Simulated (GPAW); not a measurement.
# Near-edge structure at the As K edge of zinc-blende (AlAs)₁₋ₓ(InAs)ₓ at x = 0.875

What does the As K edge look like in zinc-blende (AlAs)₁₋ₓ(InAs)ₓ at x = 0.875?

Method: X-ray absorption from dipole matrix elements to empty bands, plane-wave PAW LDA, in GPAW 26.7.0.

Report form: the programs' logs are mostly left out.

### Step 1. Set-up

The cell holds 16 atoms: 7 In, 8 As and 1 Al. Its edges and angles: a = 8.497 Å, b = 8.497 Å, c = 8.497 Å, α = 60.0°, β = 60.0°, γ = 60.0°. 16-atom zinc-blende cell, 7 of 8 Al sites taken by In at random, lattice constants typed for the ends and interpolated (Vegard).

### Step 2. Relaxation

Bond lengths around the absorber set the edge shape, so the atoms are relaxed before any spectrum.

File relax.py:

```python
import numpy as np
from ase import Atoms
from ase.parallel import parprint, paropen
from gpaw import GPAW, PW, FermiDirac, Mixer, MixerDif, setup_paths
from ase.optimize import BFGS

atoms = Atoms('InAsInAsInAsAlAsInAsInAsInAsInAs',
    cell=[[0, 6.008375, 6.008375],
     [6.008375, 0, 6.008375],
     [6.008375, 6.008375, 0]],
    scaled_positions=[[0.001245, 0.998127, 0.997101],
     [0.125344, 0.124888, 0.11999],
     [0.002015, 0.000745, 0.501771],
     [0.125286, 0.125264, 0.62458],
     [0.999471, 0.499362, 0.999971],
     [0.127479, 0.627846, 0.126799],
     [0.000133, 0.497032, 0.499741],
     [0.124169, 0.6233, 0.624749],
     [0.500285, 0.002446, 0.001753],
     [0.622941, 0.126537, 0.126087],
     [0.499808, 0.999146, 0.497756],
     [0.624701, 0.123038, 0.6261],
     [0.500672, 0.502323, 0.998144],
     [0.624909, 0.627594, 0.123325],
     [0.499026, 0.495838, 0.5033],
     [0.623617, 0.625119, 0.625686]],
    pbc=True)
atoms.calc = GPAW(legacy_gpaw=True, mode=PW(400, force_complex_dtype=True), xc='LDA', setups={},
    kpts={'size': (3, 3, 3), 'gamma': True}, occupations=FermiDirac(0.08),
    charge=0, mixer=Mixer(0.1, 5, 50), maxiter=150,
    convergence={'density': 0.0001, 'eigenstates': 1e-6}, txt='relax.txt')
steps = []
opt = BFGS(atoms, logfile='-')
opt.attach(lambda: steps.append([atoms.get_potential_energy(), float(np.linalg.norm(atoms.get_forces(), axis=1).max())]))
done = opt.run(fmax=0.05, steps=30)
out = dict(done=bool(done), steps=steps, frac=atoms.get_scaled_positions().tolist())
import json
with paropen('out.json', 'w') as f:
    json.dump(out, f)
```

On the command line:

```bash
> OMP_NUM_THREADS=1 mpirun -n 4 gpaw python relax.py
```

The job ended after 3.8 min (4 MPI ranks of Arm Neoverse V2, shared host; peak memory 0.38 GiB).

In 5 steps the energy fell by 216 meV (energies extrapolated to zero smearing) and the largest force to 0.039 eV/Å. Atom 16 (As; the text counts from 1, the script from 0) is among those that moved most, by 0.11 Å.

### Step 3. The field without a hole

The ground state comes first: it tells whether the system has a gap, which decides how the excited electron is treated.

File scf.py:

```python
import numpy as np
from ase import Atoms
from ase.parallel import parprint, paropen
from gpaw import GPAW, PW, FermiDirac, Mixer, MixerDif, setup_paths
from gpaw.test import gen
setup_paths.insert(0, '.')
gen('As', name='nch1s', xcname='LDA', corehole=(1, 0, 0), write_xml=True)
from gpaw.mpi import world
world.barrier()

atoms = Atoms('InAsInAsInAsAlAsInAsInAsInAsInAs',
    cell=[[0, 6.008375, 6.008375],
     [6.008375, 0, 6.008375],
     [6.008375, 6.008375, 0]],
    scaled_positions=[[0.0001499, 0.9990782, 0.998639],
     [0.1246203, 0.1251092, 0.1238602],
     [0.0015102, 0.9992305, 0.4991284],
     [0.1207464, 0.1394582, 0.619177],
     [0.0006591, 0.5005762, 0.9999524],
     [0.1208304, 0.6196913, 0.1397846],
     [0.9992527, 0.4998401, 0.5001416],
     [0.1193865, 0.6197488, 0.6203527],
     [0.4994058, 0.0013658, 0.0006262],
     [0.624697, 0.1269114, 0.1244928],
     [0.5002959, 0.9986752, 0.4998829],
     [0.6259361, 0.1227168, 0.625641],
     [0.5004985, 0.5025587, 0.9988011],
     [0.6250968, 0.6263371, 0.125752],
     [0.4988335, 0.4979673, 0.5012583],
     [0.639221, 0.6192791, 0.619392]],
    pbc=True)
atoms.calc = calc = GPAW(legacy_gpaw=True, mode=PW(400, force_complex_dtype=True), xc='LDA', setups={1: 'nch1s'},
    kpts={'size': (2, 2, 2), 'gamma': True}, occupations=FermiDirac(0.05),
    charge=0, mixer=Mixer(0.1, 5, 50), maxiter=150,
    convergence={'density': 0.0001, 'eigenstates': 1e-6}, txt='scf.txt')
energy = atoms.get_potential_energy() + calc.get_reference_energy()
ef = calc.get_fermi_level()
out = dict(energy=energy, fermi=ef, forces=atoms.get_forces().tolist())
parprint(f'all-electron energy {energy:.4f} eV, Fermi level {ef:.4f} eV')
ev = np.array([[calc.get_eigenvalues(k, s) for k in range(len(calc.get_ibz_k_points()))] for s in range(calc.get_number_of_spins())])
out['homo'], out['lumo'], out['counts'] = ev[ev < ef].max(), ev[ev > ef].min(), sorted(set((ev < ef).sum((0, 2)).tolist()))
out['filled'] = (ev[:, 0] < ef).sum(1).tolist()
import json
with paropen('out.json', 'w') as f:
    json.dump(out, f)
```

On the command line:

```bash
> OMP_NUM_THREADS=1 mpirun -n 4 gpaw python scf.py
```

It took 36 s on 4 MPI ranks; peak memory 0.36 GiB; 2.4 min of CPU time.

The mesh shows no gap, so the system is treated as a metal and the core electron is put at the Fermi level (neutral cell).

### Step 4. Cell without a hole, the energy reference

The photon energy needs a difference of total energies, so the cell and mesh of the coming hole run are first run without a hole.

scf.py: that of step 3 with these lines changed.

```diff
@@ -32,3 +32,3 @@
 atoms.calc = calc = GPAW(legacy_gpaw=True, mode=PW(400, force_complex_dtype=True), xc='LDA', setups={1: 'nch1s'},
-    kpts={'size': (2, 2, 2), 'gamma': True}, occupations=FermiDirac(0.05),
+    kpts={'size': (3, 3, 3), 'gamma': True}, occupations=FermiDirac(0.1),
     charge=0, mixer=Mixer(0.1, 5, 50), maxiter=150,
```

Wall time 69 s (4 MPI ranks); peak memory 0.38 GiB.

Reference energy: -1616851.801 eV with the cores included.

### Step 5. Spectrum with XCH, As atom 2

The holes are 8.5 Å apart. In GPAW the data set carries the hole's charge, so charge=0 means a charged cell and charge=-1 a neutral one. The excited electron is kept in the cell, where it fills the lowest empty states and screens the hole. After the field has converged, empty bands are computed with the density fixed and the dipole matrix elements are summed.

The absorber has 4 In at 2.60 Å (tetrahedral).

File xas.py:

```python
import numpy as np
from ase import Atoms
from ase.parallel import parprint, paropen
from gpaw import GPAW, PW, FermiDirac, Mixer, MixerDif, setup_paths
from gpaw.test import gen
setup_paths.insert(0, '.')
gen('As', name='fch1s', xcname='LDA', corehole=(1, 0, 1), write_xml=True)
from gpaw.mpi import world
world.barrier()

atoms = Atoms('InAsInAsInAsAlAsInAsInAsInAsInAs',
    cell=[[0, 6.008375, 6.008375],
     [6.008375, 0, 6.008375],
     [6.008375, 6.008375, 0]],
    scaled_positions=[[0.0001499, 0.9990782, 0.998639],
     [0.1246203, 0.1251092, 0.1238602],
     [0.0015102, 0.9992305, 0.4991284],
     [0.1207464, 0.1394582, 0.619177],
     [0.0006591, 0.5005762, 0.9999524],
     [0.1208304, 0.6196913, 0.1397846],
     [0.9992527, 0.4998401, 0.5001416],
     [0.1193865, 0.6197488, 0.6203527],
     [0.4994058, 0.0013658, 0.0006262],
     [0.624697, 0.1269114, 0.1244928],
     [0.5002959, 0.9986752, 0.4998829],
     [0.6259361, 0.1227168, 0.625641],
     [0.5004985, 0.5025587, 0.9988011],
     [0.6250968, 0.6263371, 0.125752],
     [0.4988335, 0.4979673, 0.5012583],
     [0.639221, 0.6192791, 0.619392]],
    pbc=True)
atoms.calc = calc = GPAW(legacy_gpaw=True, mode=PW(400, force_complex_dtype=True), xc='LDA', setups={1: 'fch1s'},
    kpts={'size': (3, 3, 3), 'gamma': True}, occupations=FermiDirac(0.1),
    charge=-1, mixer=Mixer(0.1, 5, 50), maxiter=150,
    convergence={'density': 0.0001, 'eigenstates': 1e-6}, txt='scf.txt')
energy = atoms.get_potential_energy() + calc.get_reference_energy()
ef = calc.get_fermi_level()
out = dict(energy=energy, fermi=ef, forces=atoms.get_forces().tolist())
parprint(f'all-electron energy {energy:.4f} eV, Fermi level {ef:.4f} eV')
ev = np.array([[calc.get_eigenvalues(k, s) for k in range(len(calc.get_ibz_k_points()))] for s in range(calc.get_number_of_spins())])
out['homo'], out['lumo'], out['counts'] = ev[ev < ef].max(), ev[ev > ef].min(), sorted(set((ev < ef).sum((0, 2)).tolist()))
out['filled'] = (ev[:, 0] < ef).sum(1).tolist()

from ase.units import Ha
from gpaw.xas import dipole_matrix_elements
nb = int(calc.get_number_of_electrons() / 2) + 221
top, nb = nb, nb + 8 + nb // 12
nscf = calc.fixed_density(kpts={'size': (4, 4, 4), 'gamma': True}, nbands=nb,
    convergence={'bands': top, 'eigenstates': 5e-3}, maxiter=60, txt='nscf.txt')
cell = atoms.cell.array
ops = [cell.T @ U.T @ np.linalg.inv(cell.T) for U in nscf.wfs.kd.symmetry.op_scc]
E = np.arange(-6, 30, 0.1)
fwhm = np.interp(E, [4, 25], [2.14, 3.5])
Y, X, zero, highest = 0, 0, 1e9, 1e9
for spin in range(nscf.get_number_of_spins()):
    wfs = nscf.wfs
    mine = wfs.bd.get_slice()  # this rank's bands
    A = dipole_matrix_elements(wfs.setups[1])
    eps = np.zeros((wfs.kd.nibzkpts, nb))
    d = np.zeros((3, A.shape[1], wfs.kd.nibzkpts, nb), complex)
    for kpt in wfs.kpt_u:
        if kpt.s == spin and 1 in kpt.P_ani:
            eps[kpt.k, mine] = kpt.eps_n * Ha
            d[:, :, kpt.k, mine] = (kpt.weight * wfs.nspins / 2) ** 0.5 * np.inner(A, kpt.P_ani[1])
    world.sum(eps)
    world.sum(d)
    T = np.einsum('amkn,bmkn->abkn', d, d.conj()).real
    T = sum(np.einsum('ai,ijkn,bj->abkn', R, T, R) for R in ops) / len(ops)
    empty = eps > ef
    zero, highest = min(zero, eps[empty].min()), min(highest, eps[:, top - 1].min())
    lines = [(eps, T, empty)] if spin == 0 else lines + [(eps, T, empty)]
for eps, T, empty in lines:
    f = np.einsum('aakn->akn', T).reshape(3, -1)
    x = eps.ravel() - zero
    w = np.interp(x, E, fwhm) / 2.35482
    g = np.exp(-0.5 * ((E[:, None] - x) / w) ** 2) / (w * (2 * np.pi) ** 0.5)
    Y = Y + (f * empty.ravel()) @ g.T
    X = X + (f * ~empty.ravel()) @ g.T
out.update(E=E.round(2).tolist(), xas=Y.tolist(), xes=X.tolist(), zero=zero, valid=highest - zero, nk=len(eps), nb=nb)
for i in range(0, len(E), 10):
    parprint(f'{E[i]:7.2f}', *(f'{v:10.3e}' for v in Y[:, i]))
import json
with paropen('out.json', 'w') as f:
    json.dump(out, f)
```

On the command line:

```bash
> OMP_NUM_THREADS=1 mpirun -n 4 gpaw python xas.py
```

Run time: 10 min. Hardware: 4 MPI ranks; peak memory 1 GiB.

The As K spectrum, As atom 2, excited-electron core hole (neutral cell) (energy from the lowest empty level; intensity scaled to a mean of 1 over the first 20 eV):

```csv
E (eV),intensity
-2.0,0.02
-1.4,0.09
-0.8,0.28
-0.2,0.61
0.4,0.99
1.0,1.24
1.6,1.34
2.2,1.41
2.8,1.52
3.4,1.57
4.0,1.51
4.6,1.43
5.2,1.41
5.8,1.39
6.4,1.32
7.0,1.20
7.6,1.02
8.2,0.82
8.8,0.67
9.4,0.62
10.0,0.65
10.6,0.73
11.2,0.80
11.8,0.85
12.4,0.86
13.0,0.85
13.6,0.84
14.2,0.82
14.8,0.81
15.4,0.79
16.0,0.76
16.6,0.73
17.2,0.72
17.8,0.75
18.4,0.81
19.0,0.88
19.6,0.93
20.2,0.96
20.8,0.98
21.4,0.99
22.0,0.99
22.6,0.97
23.2,0.92
23.8,0.86
24.4,0.79
25.0,0.75
25.6,0.75
26.2,0.79
26.8,0.86
27.4,0.95
28.0,1.03
```

Main maxima below 27 eV (height): 3.4 eV (1.57), 12.4 eV (0.86) and 21.8 eV (0.99). A K edge sees empty p states on the absorber.

The energy difference (zero at 11880 eV) isn't read as a photon energy: for so heavy an absorber the terms left out (the hole's spin, the functional's error) amount to tens of eV or more.

### Step 6. Cell without a hole, the energy reference

The absorbing element, whose data set is made anew, changes for the next run, so it gets a reference energy of its own.

scf.py: that of step 4 with these lines changed.

```diff
@@ -6,3 +6,3 @@
 setup_paths.insert(0, '.')
-gen('As', name='nch1s', xcname='LDA', corehole=(1, 0, 0), write_xml=True)
+gen('Al', name='nch1s', xcname='LDA', corehole=(1, 0, 0), write_xml=True)
 from gpaw.mpi import world
@@ -31,3 +31,3 @@
     pbc=True)
-atoms.calc = calc = GPAW(legacy_gpaw=True, mode=PW(400, force_complex_dtype=True), xc='LDA', setups={1: 'nch1s'},
+atoms.calc = calc = GPAW(legacy_gpaw=True, mode=PW(400, force_complex_dtype=True), xc='LDA', setups={6: 'nch1s'},
     kpts={'size': (3, 3, 3), 'gamma': True}, occupations=FermiDirac(0.1),
```

On the command line:

```bash
> OMP_NUM_THREADS=1 mpirun -n 4 gpaw python scf.py
```

The job ended after 67 s (4 MPI ranks; peak memory 0.37 GiB).

Reference energy: -1616851.801 eV with the cores included.

### Step 7. Spectrum with XCH, Al atom 7

The holes are 8.5 Å apart. The excited electron is kept in the cell, where it fills the lowest empty states and screens the hole. After the field has converged, empty bands are computed with the density fixed and the dipole matrix elements are summed.

The absorber has 4 As at 2.50 Å (tetrahedral).

xas.py: that of step 5 with these lines changed.

```diff
@@ -6,3 +6,3 @@
 setup_paths.insert(0, '.')
-gen('As', name='fch1s', xcname='LDA', corehole=(1, 0, 1), write_xml=True)
+gen('Al', name='fch1s', xcname='LDA', corehole=(1, 0, 1), write_xml=True)
 from gpaw.mpi import world
@@ -31,3 +31,3 @@
     pbc=True)
-atoms.calc = calc = GPAW(legacy_gpaw=True, mode=PW(400, force_complex_dtype=True), xc='LDA', setups={1: 'fch1s'},
+atoms.calc = calc = GPAW(legacy_gpaw=True, mode=PW(400, force_complex_dtype=True), xc='LDA', setups={6: 'fch1s'},
     kpts={'size': (3, 3, 3), 'gamma': True}, occupations=FermiDirac(0.1),
@@ -52,3 +52,3 @@
 E = np.arange(-6, 30, 0.1)
-fwhm = np.interp(E, [4, 25], [2.14, 3.5])
+fwhm = np.interp(E, [4, 25], [0.9, 3.5])
 Y, X, zero, highest = 0, 0, 1e9, 1e9
@@ -57,3 +57,3 @@
     mine = wfs.bd.get_slice()  # this rank's bands
-    A = dipole_matrix_elements(wfs.setups[1])
+    A = dipole_matrix_elements(wfs.setups[6])
     eps = np.zeros((wfs.kd.nibzkpts, nb))
@@ -61,5 +61,5 @@
     for kpt in wfs.kpt_u:
-        if kpt.s == spin and 1 in kpt.P_ani:
+        if kpt.s == spin and 6 in kpt.P_ani:
             eps[kpt.k, mine] = kpt.eps_n * Ha
-            d[:, :, kpt.k, mine] = (kpt.weight * wfs.nspins / 2) ** 0.5 * np.inner(A, kpt.P_ani[1])
+            d[:, :, kpt.k, mine] = (kpt.weight * wfs.nspins / 2) ** 0.5 * np.inner(A, kpt.P_ani[6])
     world.sum(eps)
```

On the command line:

```bash
> OMP_NUM_THREADS=1 mpirun -n 4 gpaw python xas.py
```

Elapsed: 10 min, on 4 MPI ranks; peak memory 0.98 GiB.

The Al K spectrum, Al atom 7, excited-electron core hole (neutral cell) (energy from the lowest empty level; intensity scaled to a mean of 1 over the first 20 eV):

```csv
E (eV),intensity
-2.0,0.00
-1.0,0.01
0.0,0.91
1.0,1.51
2.0,1.13
3.0,2.47
4.0,1.23
5.0,1.01
6.0,0.94
7.0,0.94
8.0,1.07
9.0,1.27
10.0,1.19
11.0,0.87
12.0,0.58
13.0,0.50
14.0,0.61
15.0,0.74
16.0,0.70
17.0,0.66
18.0,0.74
19.0,0.80
20.0,0.82
21.0,0.85
22.0,0.86
23.0,0.83
24.0,0.80
25.0,0.78
26.0,0.74
27.0,0.68
28.0,0.64
```

Main maxima below 24 eV (height): 1.0 eV (1.51), 2.8 eV (2.64), 5.3 eV (1.05), 9.3 eV (1.29), 15.2 eV (0.74) and 21.8 eV (0.86). 

The total-energy difference is 1564.50 eV. One term is added: -13.88 eV, since the hole is spin-paired here and a spin-polarised one costs that much less in the free atom (computed apart). The photon energy is then 1550.62 eV. The tabulated edge of the element is 1559 eV. The functional leaves an error in such absolute values: in the free atom LDA prices this hole 7.2 eV below PBE (computed apart), and PBE is itself good to a few eV.

### Step 8. What came out

| Property | Result |
| --- | --- |
| absorber and edge | As K, atom 2 of the ground-state input (counted from 1) |
| surroundings | 4 In at 2.60 Å (tetrahedral) |
| highest intensity below 24 eV | 3.4 eV above the zero, height 1.57 |

In words: The As K edge of atom 2, with 4 In at 2.60 Å (tetrahedral), has its highest intensity of the first 24 eV at 3.4 eV above the zero, 1.6 times the mean level of the first 20 eV (Gaussian full width 2.14 eV up to 4 eV, rising linearly to 3.5 eV at 25 eV). The script folds with a Gaussian, whereas the core hole's own line is a Lorentzian, so the onset is too steep and the first peak too high.

[Logs are printed without paths, hosts, clocks, repeated set-up lines and the standing remarks that a program may print on its own settings, such as how far it seeks lower states.]

[Hosts, paths, dates, database ids (printed as entryN), source tags and the programs' standing remarks are cut or masked in the printed files.]

[Lists of maxima count a maximum above −3 eV only where it reaches 4 % of the highest in the window and stands out from its surroundings by 2 % of it (1.5 % where it reaches 55 %); shoulders and weaker maxima are passed over, and of the rest the first, up to two pre-edge ones and the few strongest are named.]
